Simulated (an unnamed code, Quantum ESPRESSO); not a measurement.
# Ir(100), 5 layers, one monolayer of Co on bridge sites: vacuum level and surface dipole, part 4 of 10

Wanted: work functions and the surface dipole of Ir(100), 5 layers, one monolayer of Co on bridge sites at several levels, with their cost.

Quantum ESPRESSO 7.5; plane-wave DFT, PBE, GBRV ultrasoft pseudopotentials; geometry and cross-check by the unnamed code with PAW datasets.

So far. Step 7 (Projected density of states): The atomic orbitals miss 0.1 % of the occupied states; for empty states the projections can miss much more. Step 8 (Self-consistent run, with startingpot = atomic): The message is a late symptom: the SCF loop had diverged, with an estimated accuracy of 3.71e+04 Ry in its last cycle.

## (9) SCF with pw.x

A plain periodic run, loosely converged, makes a sound starting density. Its levels are not used.

Contents of esm.pre.in:

```
&control
  prefix = 'esm.pre'
  outdir = './out'
  pseudo_dir = './pseudo'
  calculation = 'scf'
  tprnfor = .true.
/
&system
  ibrav = 0
  nat = 6
  ntyp = 2
  ecutwfc = 40
  ecutrho = 200
  occupations = 'smearing'
  smearing = 'mv'
  degauss = 0.02
/
&electrons
  conv_thr = 1e-05
  mixing_beta = 0.4
  electron_maxstep = 120
  mixing_mode = 'local-TF'
/
ATOMIC_SPECIES
  Ir  192.2170  ir_pbe_v1.2.uspp.F.UPF
  Co  58.9332  co_pbe_v1.2.uspp.F.UPF
CELL_PARAMETERS angstrom
  2.71529003980000 0.00000000000000 0.00000000000000
  0.00000000000000 2.71529003980000 0.00000000000000
  0.00000000000000 0.00000000000000 26.68000000000000
ATOMIC_POSITIONS crystal
  Ir  0.000000000000 0.000000000000 -0.181805035141
  Ir  0.500000000000 0.500000000000 -0.109841017141
  Ir  0.000000000000 0.000000000000 -0.037876999141
  Ir  0.500000000000 0.500000000000 0.036416219551
  Ir  0.000000000000 0.000000000000 0.108221843622
  Co  0.500000000000 0.000000000000 0.181805035141
K_POINTS automatic
  10 10 1 0 0 0
```

Run with:

```
$ OMP_NUM_THREADS=1 mpirun -n 4 pw.x -nk 4 -in esm.pre.in > esm.pre.out
```

What it wrote:

```text
[banner, memory and clock lines left out]
Program PWSCF v.7.5 starts
[citation notice left out]

[...]
Message from routine setup:
[...]
bravais-lattice index     =            0
     lattice parameter (alat)  =       5.1312  a.u.
     unit-cell volume          =    1327.4399 (a.u.)^3
     number of atoms/cell      =            6
     number of atomic types    =            2
     number of electrons       =        92.00
     number of Kohn-Sham states=           55
     kinetic-energy cutoff     =      40.0000  Ry
     charge density cutoff     =     200.0000  Ry
     scf convergence threshold =      1.0E-05
     mixing beta               =       0.4000
     number of iterations used =            8  local-TF  mixing
     Exchange-correlation= SLA  PW   PBE  PBE
                           (   1   4   3   4   0   0   0)

[...]
PseudoPot. # 1 for Ir read from file:
     ./pseudo/ir_pbe_v1.2.uspp.F.UPF
     Pseudo is Ultrasoft + core correction, Zval = 15.0
     Generated by new atomic code, or converted to UPF format
     Using radial grid of  983 points,  7 beta functions with:
                l(1) =   0
                l(2) =   0
                l(3) =   1
                l(4) =   1
                l(5) =   1
                l(6) =   2
                l(7) =   2
     Q(r) pseudized with  8 coefficients,  rinner =    1.400   1.400   1.400
                                                       1.400   1.400

     PseudoPot. # 2 for Co read from file:
     ./pseudo/co_pbe_v1.2.uspp.F.UPF
     Pseudo is Ultrasoft + core correction, Zval = 17.0
     Generated by new atomic code, or converted to UPF format
     Using radial grid of  863 points,  6 beta functions with:
                l(1) =   0
                l(2) =   0
                l(3) =   1
                l(4) =   1
                l(5) =   2
                l(6) =   2
     Q(r) pseudized with  8 coefficients,  rinner =    1.200   1.200   1.200
                                                       1.200   1.200

     atomic species   valence    mass     pseudopotential
     Ir               15.00   192.21700     Ir( 1.00)
     Co               17.00    58.93320     Co( 1.00)

      4 Sym. Ops. (no inversion) found

[...]
number of k points=    36  Marzari-Vanderbilt smearing, width (Ry)=  0.0200
[...]
Dense  grid:    63583 G-vectors     FFT dimensions: (  24,  24, 240)

     Smooth grid:    45511 G-vectors     FFT dimensions: (  24,  24, 216)

     Check: negative core charge=   -0.000006

     Initial potential from superposition of free atoms

     starting charge      88.4998, renormalised to      92.0000

     negative rho (up, down):  1.838E+00 0.000E+00
     Starting wfcs are   73 randomized atomic wfcs

     Self-consistent Calculation

     iteration #  1     ecut=    40.00 Ry     beta= 0.40
     Davidson diagonalization with overlap
     ethr =  1.00E-02,  avg # of iterations =  9.1

     negative rho (up, down):  1.854E+00 0.000E+00

     total energy              =   -1181.02213950 Ry
     estimated scf accuracy    <    2535.04112438 Ry

     iteration #  2     ecut=    40.00 Ry     beta= 0.40
[...]
negative rho (up, down):  1.978E+00 0.000E+00

[...]
total energy              =   -1206.36036905 Ry
     estimated scf accuracy    <     326.92152743 Ry

     iteration #  3     ecut=    40.00 Ry     beta= 0.40
[...]
negative rho (up, down):  1.939E+00 0.000E+00

[...]
total energy              =   -1208.11960999 Ry
     estimated scf accuracy    <      20.41475472 Ry

     iteration #  4     ecut=    40.00 Ry     beta= 0.40
[...]
negative rho (up, down):  1.867E+00 0.000E+00

[...]
total energy              =   -1207.87218497 Ry
     estimated scf accuracy    <       5.62831095 Ry

     iteration #  5     ecut=    40.00 Ry     beta= 0.40
[...]
negative rho (up, down):  1.829E+00 0.000E+00

[...]
total energy              =   -1208.10878747 Ry
     estimated scf accuracy    <      16.51904893 Ry

     iteration #  6     ecut=    40.00 Ry     beta= 0.40
[...]
negative rho (up, down):  1.779E+00 0.000E+00

[...]
total energy              =   -1207.90296853 Ry
     estimated scf accuracy    <       4.70280607 Ry

[...]
iteration # 24     ecut=    40.00 Ry     beta= 0.40
[...]
negative rho (up, down):  1.559E+00 0.000E+00

[...]
total energy              =   -1207.12648392 Ry
     estimated scf accuracy    <       0.00022004 Ry

     iteration # 25     ecut=    40.00 Ry     beta= 0.40
[...]
negative rho (up, down):  1.557E+00 0.000E+00

[...]
total energy              =   -1207.12646054 Ry
     estimated scf accuracy    <       0.00003899 Ry

     iteration # 26     ecut=    40.00 Ry     beta= 0.40
[...]
negative rho (up, down):  1.556E+00 0.000E+00

[...]
total energy              =   -1207.12646119 Ry
     estimated scf accuracy    <       0.00001333 Ry

     iteration # 27     ecut=    40.00 Ry     beta= 0.40
[...]
negative rho (up, down):  1.555E+00 0.000E+00

[...]
End of self-consistent calculation

          k = 0.0000 0.0000 0.0000 (  5709 PWs)   bands (ev):

   -87.3923 -50.8391 -50.6737 -50.5388 -42.8558 -42.7145 -42.4569 -42.4484
   -42.4479 -42.3823 -42.3764 -42.2752 -42.2571 -42.2517 -42.1789 -42.1443
   -41.6729 -41.6200 -41.6093  -3.3354  -2.1383  -0.6756  -0.3956   0.1364
     0.2123   0.6923   1.6335   2.0189   2.4929   3.1033   3.5692   3.6405
     4.1696   4.3908   4.5035   4.7098   5.2442   5.2996   5.5730   5.6102
     5.9755   6.1802   6.2618   6.4810   6.5361   6.5639   7.0268   7.3119
     7.4202   7.6864   7.7340   7.7599   8.0691   8.2532   8.3672

          k = 0.0000 0.1000 0.0000 (  5669 PWs)   bands (ev):

   -87.3918 -50.8385 -50.6732 -50.5452 -42.8418 -42.7182 -42.5142 -42.4718
   -42.4398 -42.3768 -42.3764 -42.3139 -42.2570 -42.2563 -42.1793 -42.1776
   -41.6704 -41.6573 -41.6066  -3.0545  -1.8956  -0.4701  -0.2001   0.3504
     0.4193   0.9027   1.7737   2.0964   2.6004   3.2238   3.5534   3.6463
     3.9719   4.1532   4.2446   4.7971   5.1122   5.1138   5.5954   5.7764
     5.9782   5.9977   6.0139   6.1556   6.5721   6.5881   6.9350   7.0095
     7.0611   7.5175   7.7214   7.7854   8.0383   8.3877   8.7067

[...]
the Fermi energy is     7.0774 ev

!    total energy              =   -1207.12646129 Ry
     estimated scf accuracy    <       0.00000157 Ry
     smearing contrib. (-TS)   =       0.00211791 Ry
     internal energy E=F+TS    =   -1207.12857921 Ry

     The total energy is F=E-TS. E is the sum of the following terms:
     one-electron contribution =  -10952.33398197 Ry
     hartree contribution      =    5502.96072304 Ry
     xc contribution           =    -284.38671536 Ry
     ewald contribution        =    4526.63139507 Ry

     convergence has been achieved in  27 iterations

     negative rho (up, down):  1.555E+00 0.000E+00

     Forces acting on atoms (cartesian axes, Ry/au):

     atom    1 type  1   force =     0.00000000    0.00000000    0.02484206
     atom    2 type  1   force =     0.00000000    0.00000000   -0.03289161
     atom    3 type  1   force =     0.00000000    0.00000000    0.00791692
     atom    4 type  1   force =     0.00000000    0.00000000    0.00160846
     atom    5 type  1   force =     0.00000000    0.00000000    0.00421349
     atom    6 type  2   force =     0.00000000    0.00000000   -0.00568933

     Total force =     0.042595     Total SCF correction =     0.008227
     SCF correction compared to forces is large: reduce conv_thr to get better values

[...]
```

Numbers from this step:

```
free energy : -16423.7922 eV
```

## (10) Ground state: open boundaries by the effective screening medium

The run with open boundaries is repeated, now from the density of the periodic run.

Open boundaries by another road: assume_isolated = 'esm' with bc1, the slab centred on z = 0.

esm.in, as its differences from the input of step 9:

```diff
@@ -1,3 +1,3 @@
 &control
-  prefix = 'esm.pre'
+  prefix = 'esm'
   outdir = './out'
@@ -16,5 +16,7 @@
   degauss = 0.02
+  assume_isolated = 'esm'
+  esm_bc = 'bc1'
 /
 &electrons
-  conv_thr = 1e-05
+  conv_thr = 1e-07
   mixing_beta = 0.4
@@ -22,2 +24,3 @@
   mixing_mode = 'local-TF'
+  startingpot = 'file'
 /
```

Run with:

```
$ cp -r out/esm.pre.save out/esm.save
$ OMP_NUM_THREADS=1 mpirun -n 4 pw.x -nk 4 -in esm.in > esm.out
```

What it wrote:

```text
[banner, memory and clock lines left out]
Program PWSCF v.7.5 starts
[citation notice left out]

[...]
Message from routine setup:
[...]
bravais-lattice index     =            0
     lattice parameter (alat)  =       5.1312  a.u.
     unit-cell volume          =    1327.4399 (a.u.)^3
     number of atoms/cell      =            6
     number of atomic types    =            2
     number of electrons       =        92.00
     number of Kohn-Sham states=           55
     kinetic-energy cutoff     =      40.0000  Ry
     charge density cutoff     =     200.0000  Ry
     scf convergence threshold =      1.0E-07
     mixing beta               =       0.4000
     number of iterations used =            8  local-TF  mixing
     Exchange-correlation= SLA  PW   PBE  PBE
                           (   1   4   3   4   0   0   0)

     Effective Screening Medium Method
     Boundary Conditions: Vacuum-Slab-Vacuum
     total charge in unit cell        =   0.0000
     grid points for fit at edges     =        4

[...]
PseudoPot. # 1 for Ir read from file:
     ./pseudo/ir_pbe_v1.2.uspp.F.UPF
     Pseudo is Ultrasoft + core correction, Zval = 15.0
     Generated by new atomic code, or converted to UPF format
     Using radial grid of  983 points,  7 beta functions with:
                l(1) =   0
                l(2) =   0
                l(3) =   1
                l(4) =   1
                l(5) =   1
                l(6) =   2
                l(7) =   2
     Q(r) pseudized with  8 coefficients,  rinner =    1.400   1.400   1.400
                                                       1.400   1.400

     PseudoPot. # 2 for Co read from file:
     ./pseudo/co_pbe_v1.2.uspp.F.UPF
     Pseudo is Ultrasoft + core correction, Zval = 17.0
     Generated by new atomic code, or converted to UPF format
     Using radial grid of  863 points,  6 beta functions with:
                l(1) =   0
                l(2) =   0
                l(3) =   1
                l(4) =   1
                l(5) =   2
                l(6) =   2
     Q(r) pseudized with  8 coefficients,  rinner =    1.200   1.200   1.200
                                                       1.200   1.200

     atomic species   valence    mass     pseudopotential
     Ir               15.00   192.21700     Ir( 1.00)
     Co               17.00    58.93320     Co( 1.00)

      4 Sym. Ops. (no inversion) found

[...]
number of k points=    36  Marzari-Vanderbilt smearing, width (Ry)=  0.0200
[...]
Dense  grid:    63583 G-vectors     FFT dimensions: (  24,  24, 240)

     Smooth grid:    45511 G-vectors     FFT dimensions: (  24,  24, 216)

     Check: negative core charge=   -0.000006

     The initial density is read from file :
     ./out/esm.save/charge-density

     negative rho (up, down):  1.555E+00 0.000E+00
     Starting wfcs are   73 randomized atomic wfcs

     Self-consistent Calculation

     iteration #  1     ecut=    40.00 Ry     beta= 0.40
     Davidson diagonalization with overlap
     c_bands:  1 eigenvalues not converged
     c_bands:  3 eigenvalues not converged
     c_bands:  3 eigenvalues not converged
     c_bands:  2 eigenvalues not converged
     c_bands:  2 eigenvalues not converged
     c_bands:  4 eigenvalues not converged
     c_bands:  1 eigenvalues not converged
     ethr =  1.00E-05,  avg # of iterations = 22.9

     negative rho (up, down):  1.544E+00 0.000E+00

     total energy              =   -1207.00193162 Ry
     estimated scf accuracy    <       6.43573449 Ry

     iteration #  2     ecut=    40.00 Ry     beta= 0.40
[...]
negative rho (up, down):  1.559E+00 0.000E+00

[...]
total energy              =   -1206.82863752 Ry
     estimated scf accuracy    <      26.33422246 Ry

     iteration #  3     ecut=    40.00 Ry     beta= 0.40
[...]
negative rho (up, down):  1.556E+00 0.000E+00

[...]
total energy              =   -1207.12058334 Ry
     estimated scf accuracy    <       2.78848490 Ry

     iteration #  4     ecut=    40.00 Ry     beta= 0.40
[...]
negative rho (up, down):  1.556E+00 0.000E+00

[...]
total energy              =   -1207.12463505 Ry
     estimated scf accuracy    <       0.50580809 Ry

     iteration #  5     ecut=    40.00 Ry     beta= 0.40
[...]
negative rho (up, down):  1.555E+00 0.000E+00

[...]
total energy              =   -1207.12431304 Ry
     estimated scf accuracy    <       0.07072121 Ry

     iteration #  6     ecut=    40.00 Ry     beta= 0.40
[...]
negative rho (up, down):  1.556E+00 0.000E+00

[...]
total energy              =   -1207.12555048 Ry
     estimated scf accuracy    <       0.03299415 Ry

[...]
iteration # 20     ecut=    40.00 Ry     beta= 0.40
[...]
negative rho (up, down):  1.555E+00 0.000E+00

[...]
total energy              =   -1207.12630508 Ry
     estimated scf accuracy    <       0.00000072 Ry

     iteration # 21     ecut=    40.00 Ry     beta= 0.40
[...]
negative rho (up, down):  1.555E+00 0.000E+00

[...]
total energy              =   -1207.12630806 Ry
     estimated scf accuracy    <       0.00000025 Ry

     iteration # 22     ecut=    40.00 Ry     beta= 0.40
[...]
negative rho (up, down):  1.555E+00 0.000E+00

[...]
total energy              =   -1207.12631065 Ry
     estimated scf accuracy    <       0.00000010 Ry

     iteration # 23     ecut=    40.00 Ry     beta= 0.40
[...]
negative rho (up, down):  1.555E+00 0.000E+00

[...]
End of self-consistent calculation

          k = 0.0000 0.0000 0.0000 (  5709 PWs)   bands (ev):

   -99.4158 -62.8622 -62.6965 -62.5630 -54.8792 -54.7378 -54.4801 -54.4721
   -54.4715 -54.4057 -54.3999 -54.2985 -54.2806 -54.2752 -54.2018 -54.1673
   -53.6964 -53.6432 -53.6323 -15.3590 -14.1620 -12.6991 -12.4193 -11.8872
   -11.8112 -11.3314 -10.3900 -10.0052  -9.5306  -8.9204  -8.4543  -8.3831
    -7.8539  -7.6327  -7.5198  -7.3133  -6.7782  -6.7238  -6.4481  -6.4132
    -6.0481  -5.8434  -5.7649  -5.5422  -5.4875  -5.4596  -4.9965  -4.7115
    -4.6032  -4.3367  -4.2967  -4.2635  -3.9545  -3.7703  -3.6561

          k = 0.0000 0.1000 0.0000 (  5669 PWs)   bands (ev):

   -99.4153 -62.8616 -62.6960 -62.5693 -54.8653 -54.7414 -54.5377 -54.4953
   -54.4635 -54.4002 -54.3998 -54.3373 -54.2804 -54.2797 -54.2022 -54.2007
   -53.6939 -53.6805 -53.6297 -15.0781 -13.9193 -12.4936 -12.2237 -11.6733
   -11.6042 -11.1210 -10.2499  -9.9275  -9.4231  -8.7998  -8.4702  -8.3772
    -8.0516  -7.8703  -7.7786  -7.2265  -6.9112  -6.9092  -6.4265  -6.2463
    -6.0448  -6.0259  -6.0119  -5.8678  -5.4514  -5.4364  -5.0841  -5.0138
    -4.9622  -4.5058  -4.3115  -4.2381  -3.9851  -3.6357  -3.3215

[...]
the Fermi energy is    -4.9459 ev

!    total energy              =   -1207.12630326 Ry
     estimated scf accuracy    <       0.00000008 Ry
     smearing contrib. (-TS)   =       0.00210597 Ry
     internal energy E=F+TS    =   -1207.12840923 Ry

     The total energy is F=E-TS. E is the sum of the following terms:
     one-electron contribution =   29515.89255400 Ry
     hartree contribution      =  -14771.80843937 Ry
     xc contribution           =    -284.38535985 Ry
     ewald contribution        =  -15666.82716401 Ry

     convergence has been achieved in  23 iterations

     negative rho (up, down):  1.555E+00 0.000E+00

     Forces acting on atoms (cartesian axes, Ry/au):

     atom    1 type  1   force =     0.00000000    0.00000000    0.02442639
     atom    2 type  1   force =     0.00000000    0.00000000   -0.03310951
     atom    3 type  1   force =     0.00000000    0.00000000    0.00752496
     atom    4 type  1   force =     0.00000000    0.00000000    0.00117935
     atom    5 type  1   force =     0.00000000    0.00000000    0.00400036
     atom    6 type  2   force =     0.00000000    0.00000000   -0.00404278

     Total force =     0.042229     Total SCF correction =     0.003008

[...]
```

Numbers from this step:

* free energy: -16423.7900 eV
* Fermi energy: -4.946 eV
* vacuum line at the lower end of the cell, over the Fermi level: 5.538 eV
* vacuum line at the upper end of the cell, over the Fermi level: 4.353 eV

Electrostatic potential energy of an electron; zero at the Fermi level. Table of potential energy, planar mean by z:

```tsv
z (Å)	potential energy, planar mean (eV)
-13.0	5.54
-12.5	5.54
-12.0	5.54
-11.5	5.54
-11.0	5.54
-10.5	5.54
-10.0	5.54
-9.5	5.54
-9.0	5.54
-8.5	5.53
-8.0	5.52
-7.5	5.48
-7.0	5.33
-6.5	4.72
-6.0	2.40
-5.5	-7.37
-5.0	-21.5
-4.5	-17.8
-4.0	-4.49
-3.5	-11.8
-3.0	-22.8
-2.5	-16.1
-2.0	-4.29
-1.5	-14.5
-1.0	-23.0
-0.5	-13.5
0.0	-3.48
0.5	-14.8
1.0	-23.0
1.5	-13.3
2.0	-4.59
2.5	-17.2
3.0	-22.3
3.5	-9.46
4.0	-1.13
4.5	-11.0
5.0	-16.9
5.5	-2.69
6.0	2.43
6.5	3.76
7.0	4.18
7.5	4.30
8.0	4.34
8.5	4.35
9.0	4.35
9.5	4.35
10.0	4.35
10.5	4.35
11.0	4.35
11.5	4.35
12.0	4.35
12.5	4.35
13.0	4.35
```

The vacuum levels are read from the outermost 0.7 Å of the cell on either side.

The run needed 23 iterations to bring the estimated error under 1e-07 Ry; the largest force on any atom, held or free, is 0.85 eV/Å.

The upper level is 4.353 eV against 4.346 eV from the periodic run.

[end of part 4 of 10]

[Logs are printed without paths, hosts, clocks, repeated set-up lines and the standing remarks that a program may print on its own settings, such as how far it seeks lower states.]

[Hosts, paths, dates, database ids (printed as entryN), source tags and the programs' standing remarks are cut or masked in the printed files.]

[Maps of the electrostatic potential energy from the unnamed code leave out the sawtooth potential of an applied field or a dipole correction, so their vacuum need not be flat; planar profiles and work functions include it.]
